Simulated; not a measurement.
# What other settings do to the phonons of ZrSeS monolayer, Janus

Which inputs matter for the phonons of ZrSeS monolayer, Janus, and which break the run?

Program: an electronic-structure code. Level of theory: DFT LDA, scalar-relativistic, plane waves, PAW. Results are calculated unless marked as measured.

Report form: the programs' logs are mostly left out.

### Step 1. The starting structure

The cell holds 3 atoms: 1 Zr, 1 S and 1 Se. Cell: a = 3.656 Å, b = 3.656 Å, c = 30.000 Å, α = 90.0°, β = 90.0°, γ = 120.0°. Vacuum lies along c.

### Step 2. Modes at Γ

The cell comes from relaxations at this level that are not shown. The zone centre comes first: it holds the modes that light can see, as far as symmetry allows. The response to a homogeneous field gives the Born charges and the dielectric tensor, and its change with displacement the Raman tensors.

The input, input.yaml:

```yaml
crystal:
  lattice:
    - [3.6561441632, 0.0, 0.0]
    - [-1.8280720816, 3.1663137252, 0.0]
    - [0.0, 0.0, 30.0]
  atoms:
    - { symbol: Zr, position: [0.0, 0.0, 0.3348976179] }
    - { symbol: S, position: [0.3333333333, 0.6666666667, 0.3809943532] }
    - { symbol: Se, position: [0.6666666667, 0.3333333333, 0.2807746956] }
  periodic: [true, true, false]
kpoints:
  mp_grid: { grid: [12, 12, 1] }
hamiltonian:
  xc: lda
scf:
  occupations: { method: fixed }
output:
  eigenvalues: true
phonons:
  method: dfpt
  dielectric: true
  raman: true
```

Run with:

```
dft run input.yaml --threads 8 --pin off --max-ram 14336MiB --backend cpu --events-out ev --progress --plain --runs-dir out
```

Elapsed: 8.6 min, on 8 threads of Arm Neoverse V1, shared host; peak memory 3.2 GiB.

This step gave:

```yaml
gap_on_the_k_mesh: 0.5037 eV
sum_rule_residual_before_enforcement: 7.75e-5 eV/Å²
miss_of_the_charge_sum_rule: 0.001003 e
estimated_error_of_the_dielectric_tensor: 0.01382
estimated_error_of_the_born_charges: 0.04762 e
point_group: 3m
area_per_atom: 3.859 Å²
highest_optical_mode_at_the_zone_centre_no_lo_to_term: 323.9 cm⁻¹
lowest_optical_zone_centre_mode: 120.8 cm⁻¹
largest_born_charge_third_of_the_trace: 5.066 e
```

Without the LO-TO term. Patterns of degenerate modes are one choice out of their space. The modes at Γ (shares of kinetic energy by element, %):

| mode | frequency (cm⁻¹) | symmetry | Zr % | S % | Se % |
| --- | --- | --- | --- | --- | --- |
| 1 | 0.0 | acoustic | 45 | 16 | 39 |
| 2 | 0.0 | acoustic | 45 | 16 | 39 |
| 3 | 0.0 | acoustic | 45 | 16 | 39 |
| 4 | 120.8 | E | 48 | 0 | 52 |
| 5 | 120.8 | E | 48 | 0 | 52 |
| 6 | 229.6 | E | 7 | 84 | 9 |
| 7 | 229.6 | E | 7 | 84 | 9 |
| 8 | 230.9 | A1 | 22 | 18 | 60 |
| 9 | 323.9 | A1 | 33 | 66 | 1 |

Displacements in mode 5 (120.8 cm⁻¹), the largest set to 1:
```
Zr1 -0.89 -0.09  0.00
S2   0.07  0.01  0.00
Se3  1.00  0.10  0.00
```

Displacements in mode 7 (229.6 cm⁻¹), the largest set to 1:
```
Zr1 -0.17 -0.01  0.00
S2   1.00  0.07  0.00
Se3 -0.21 -0.02  0.00
```

Before it was imposed, the acoustic sum rule was missed by 7.7e-5 eV/Å² and the charge sum rule by 0.0010 e. Small misses are needed for a sound result but don't prove that mesh and cutoff are converged. The lowest optical mode is real, 121 cm⁻¹.

### Step 3. Phonons on a q mesh

Stability and thermal properties need the whole zone. Linear response on a 3×3×1 q mesh gives force constants as far as a supercell of that size would, and the tensors from the zone-centre run are typed in so that the long-range dipole term is interpolated apart.

input.yaml, the sections that differ from step 2:

```yaml
phonons:
  method: dfpt
  qmesh: [3, 3, 1]
  temperatures: { t_max: 1000, t_step: 50 }
  qpath:
    path:
      - [0.0, 0.0, 0.0]
      - [0.5, 0.0, 0.0]
      - [0.33333333, 0.33333333, 0.0]
      - [0.0, 0.0, 0.0]
    npoints: 10
  isolated: true
  non_analytic_term:
    high_frequency_dielectric_tensor: [[3.9361, 0.0, 0.0], [0.0, 3.9361, 0.0], [0.0, 0.0, 1.1661]]
    born_effective_charges:
      - { species: Zr, tensor: [[7.4288, 0.0, 0.0], [0.0, 7.4288, 0.0], [0.0, 0.0, 0.3393]] }
      - { species: S, tensor: [[-3.8164, 0.0, 0.0], [0.0, -3.8164, 0.0], [0.0, 0.0, -0.199]] }
      - { species: Se, tensor: [[-3.6124, 0.0, 0.0], [0.0, -3.6124, 0.0], [0.0, 0.0, -0.1403]] }
    source: "zone-centre run at this cell"
# crystal, kpoints, hamiltonian, scf, output: as in step 2
```

Wall time 3.3 min (8 threads); peak memory 1.9 GiB.

Numbers from this step:

```yaml
sum_rule_residual_before_enforcement: 2.40e-5 eV/Å²
lowest_frequency_on_the_path: 0 cm⁻¹
highest_frequency_on_the_path_or_at_a_solved_wavevector: 323.9 cm⁻¹
mean_frequency: 180.8 cm⁻¹
lowest_mode_on_the_q_mesh_acoustic_modes_at_gamma_apart: 50.76 cm⁻¹
zero_point_energy_per_atom: 33.94 meV
heat_capacity_at_300_k: 23.12 J/(mol atoms K)
vibrational_entropy_at_300_k: 33.08 J/(mol atoms K)
```

Frequencies (cm⁻¹) solved at each irreducible wavevector; negative means imaginary. Frequencies by wavevector, by row:

| q in reciprocal lattice units | star | mode 1 | mode 2 | mode 3 | mode 4 | mode 5 | mode 6 | mode 7 | mode 8 | mode 9 |
| --- | --- | --- | --- | --- | --- | --- | --- | --- | --- | --- |
| 0 0 0 | 1 | 0 | 0 | 0 | 120.8 | 120.8 | 229.6 | 229.6 | 230.9 | 323.9 |
| 0 0.3333 0 | 6 | 50.8 | 88.7 | 124.8 | 137.5 | 190.1 | 215.8 | 229.2 | 284.8 | 313 |
| 0.3333 0.3333 0 | 2 | 56.2 | 142.9 | 145.3 | 176.9 | 182.1 | 204.1 | 262.1 | 288.2 | 294.2 |

Symmetry leaves 3 wavevectors to solve. The lowest mode among them, the acoustic zeros apart, lies at q = (0, 0.333, 0) and is real, 50.8 cm⁻¹.

### Step 4. Test: SCF threshold 1e-05 eV

The change under test: SCF threshold 1e-05 eV. Left out, the threshold of a response run is 1e-10 eV or tighter, since second derivatives need a tighter ground state than energies do; the typed value is looser. Against the base run the input also has a 2×2×1 q mesh, its own field response in place of the typed tensors and a cap on SCF iterations.

input.yaml, the sections that differ from step 3:

```yaml
scf:
  occupations: { method: fixed }
  max_iter: 50
  convergence: { dr2_threshold: 1.0e-05 }
phonons:
  method: dfpt
  dielectric: true
  qmesh: [2, 2, 1]
  temperatures: { t_max: 1000, t_step: 50 }
  qpath:
    path:
      - [0.0, 0.0, 0.0]
      - [0.5, 0.0, 0.0]
      - [0.33333333, 0.33333333, 0.0]
      - [0.0, 0.0, 0.0]
    npoints: 10
  isolated: true
# crystal, kpoints, hamiltonian, output: as in step 3
```

Elapsed: 2.3 min, on 8 threads; peak memory 1.9 GiB.

This step gave:

* gap on the k-mesh: 0.5035 eV
* sum-rule residual before enforcement: 0.01424 eV/Å²
* miss of the charge sum rule: 0.001620 e
* estimated error of the dielectric tensor: 0.01368
* estimated error of the Born charges: 0.05783 e
* mean frequency: 179.1 cm⁻¹
* largest Born charge (third of the trace): 5.064 e
* lowest mode on the q mesh (acoustic modes at Γ apart): 60.38 cm⁻¹
* zero-point energy per atom: 34.04 meV
* heat capacity at 300 K: 23.14 J/(mol atoms K)
* vibrational entropy at 300 K: 32.30 J/(mol atoms K)
* edges of the widest gap between branches, on path and mesh: 193.3, 210.9 cm⁻¹

Frequencies (cm⁻¹) solved at each irreducible wavevector; negative means imaginary. Frequencies by wavevector, by row:

| q in reciprocal lattice units | star | mode 1 | mode 2 | mode 3 | mode 4 | mode 5 | mode 6 | mode 7 | mode 8 | mode 9 |
| --- | --- | --- | --- | --- | --- | --- | --- | --- | --- | --- |
| 0 0 0 | 1 | 0 | 0 | 0 | 120.8 | 120.8 | 229.6 | 229.6 | 230.9 | 323.9 |
| 0 -0.5 0 | 3 | 60.4 | 100.7 | 119.7 | 149.7 | 181.3 | 220.7 | 228.6 | 290.7 | 305.6 |

Without the LO-TO term. Patterns of degenerate modes are one choice out of their space. Modes at Γ, with each element's share of the kinetic energy:

(Unchanged from step 2.)

With SCF threshold 1e-05 eV the modes at Γ move by less than 0.1 cm⁻¹.

### Step 5. Test: Gaussian smearing 0.3 eV

The change under test: Gaussian smearing 0.3 eV. Smearing changes how the states near the Fermi level or the gap screen a displacement. Against the base run the input also has a 2×2×1 q mesh and no typed dielectric and Born tensors.

input.yaml: that of step 4 with these lines changed.

```diff
@@ -15,5 +15,3 @@
 scf:
-  occupations: { method: fixed }
-  max_iter: 50
-  convergence: { dr2_threshold: 1.0e-05 }
+  occupations: { method: gaussian, width: 0.3 }
 output:
@@ -22,3 +20,2 @@
   method: dfpt
-  dielectric: true
   qmesh: [2, 2, 1]
@@ -32,2 +29 @@
     npoints: 10
-  isolated: true
```

It took 1.8 min on 8 threads; peak memory 1.6 GiB.

This step gave:

- gap on the k-mesh: 0.5089 eV
- sum-rule residual before enforcement: 4.99e-5 eV/Å²
- highest frequency on the path or at a solved wavevector: 323.7 cm⁻¹
- mean frequency: 179.5 cm⁻¹
- highest optical mode at the zone centre (no LO-TO term): 323.7 cm⁻¹
- lowest optical zone-centre mode: 123.7 cm⁻¹
- lowest mode on the q mesh (acoustic modes at Γ apart): 61.08 cm⁻¹
- zero-point energy per atom: 33.38 meV
- heat capacity at 300 K: 23.20 J/(mol atoms K)
- vibrational entropy at 300 K: 32.73 J/(mol atoms K)
- edges of the widest gap between branches, on path and mesh: 181.6, 210.2 cm⁻¹

Frequencies (cm⁻¹) solved at each irreducible wavevector; negative means imaginary. Frequencies by wavevector, by row:

| q in reciprocal lattice units | star | mode 1 | mode 2 | mode 3 | mode 4 | mode 5 | mode 6 | mode 7 | mode 8 | mode 9 |
| --- | --- | --- | --- | --- | --- | --- | --- | --- | --- | --- |
| 0 0 0 | 1 | 0 | 0 | 0 | 123.7 | 123.7 | 229 | 229.7 | 229.7 | 323.7 |
| 0 -0.5 0 | 3 | 61.1 | 102.7 | 122.5 | 150 | 181.6 | 220 | 229.7 | 290.4 | 305.4 |

Without the LO-TO term. Patterns of degenerate modes are one choice out of their space. The modes at Γ (shares of kinetic energy by element, %):

| mode | frequency (cm⁻¹) | symmetry | Zr % | S % | Se % |
| --- | --- | --- | --- | --- | --- |
| 1 | 0.0 | acoustic | 45 | 16 | 39 |
| 2 | 0.0 | acoustic | 45 | 16 | 39 |
| 3 | 0.0 | acoustic | 45 | 16 | 39 |
| 4 | 123.7 | E | 47 | 0 | 53 |
| 5 | 123.7 | E | 47 | 0 | 53 |
| 6 | 229.0 | A1 | 22 | 18 | 60 |
| 7 | 229.7 | E | 8 | 84 | 8 |
| 8 | 229.7 | E | 8 | 84 | 8 |
| 9 | 323.7 | A1 | 33 | 67 | 1 |

With Gaussian smearing 0.3 eV the modes at Γ move by up to 2.9 cm⁻¹.

### Step 6. Test: a typed displacement of 0.002 Å

The change under test: a typed displacement of 0.002 Å. A short step drowns in force noise and a long one picks up anharmonic terms. Against the base run the input also has finite displacements, to which this key belongs, in place of linear response, in a 2×2×1 supercell and no typed dielectric and Born tensors.

input.yaml: that of step 5 with these lines changed.

```diff
@@ -15,3 +15,3 @@
 scf:
-  occupations: { method: gaussian, width: 0.3 }
+  occupations: { method: fixed }
 output:
@@ -19,4 +19,4 @@
 phonons:
-  method: dfpt
-  qmesh: [2, 2, 1]
+  method: fd
+  supercell: [2, 2, 1]
   temperatures: { t_max: 1000, t_step: 50 }
@@ -29 +29,2 @@
     npoints: 10
+  amplitude: 0.002
```

Elapsed: 2 min, on 8 threads; peak memory 4.3 GiB; 15 min of CPU time.

This step gave:

- gap on the k-mesh: 0.5037 eV
- atoms in the supercell: 12
- sum-rule residual before enforcement: 0.01816 eV/Å²
- highest frequency on the path or at a solved wavevector: 323.9 cm⁻¹
- mean frequency: 179.1 cm⁻¹
- highest optical mode at the zone centre (no LO-TO term): 323.9 cm⁻¹
- lowest optical zone-centre mode: 120.8 cm⁻¹
- zero-point energy per atom: 33.29 meV
- heat capacity at 300 K: 23.21 J/(mol atoms K)
- vibrational entropy at 300 K: 32.82 J/(mol atoms K)

Without the LO-TO term. Patterns of degenerate modes are one choice out of their space. Modes at Γ, with each element's share of the kinetic energy:

(Unchanged from step 2.)

With finite displacements and a typed displacement of 0.002 Å in place of linear response, the modes at Γ move by less than 0.1 cm⁻¹.

### Step 7. Results

* highest optical mode at the zone centre (no LO-TO term), base: 324 cm⁻¹
* lowest optical zone-centre mode, base: 121 cm⁻¹
* highest optical mode at the zone centre (no LO-TO term), SCF threshold 1e-05 eV: 324 cm⁻¹
* lowest optical zone-centre mode, SCF threshold 1e-05 eV: 121 cm⁻¹
* highest optical mode at the zone centre (no LO-TO term), Gaussian smearing 0.3 eV: 324 cm⁻¹
* lowest optical zone-centre mode, Gaussian smearing 0.3 eV: 124 cm⁻¹
* highest optical mode at the zone centre (no LO-TO term), a typed displacement of 0.002 Å: 324 cm⁻¹
* lowest optical zone-centre mode, a typed displacement of 0.002 Å: 121 cm⁻¹

In words: Of the tests that ran, the largest move (2.9 cm⁻¹) comes with Gaussian smearing 0.3 eV. With SCF threshold 1e-05 eV the modes at Γ move by less than 0.1 cm⁻¹. With Gaussian smearing 0.3 eV the modes at Γ move by up to 2.9 cm⁻¹. With finite displacements and a typed displacement of 0.002 Å in place of linear response, the modes at Γ move by less than 0.1 cm⁻¹. In a sheet or slab the interpolated bending branch near Γ is rough, since the rotational sum rule isn't imposed. Dielectric tensors refer to the cell with its vacuum. The program warns that the interpolation holds no quadrupole term, so branches close to Γ can be off in this crystal. The starting cell was built on a prototype and not taken from a measurement. These are harmonic frequencies at zero temperature: anharmonic shifts, linewidths and thermal expansion are left out.

[Logs are printed without paths, hosts, clocks, repeated set-up lines and the standing remarks that a program may print on its own settings, such as how far it seeks lower states.]

[Hosts, paths, dates, database ids (printed as entryN), source tags and the programs' standing remarks are cut or masked in the printed files.]
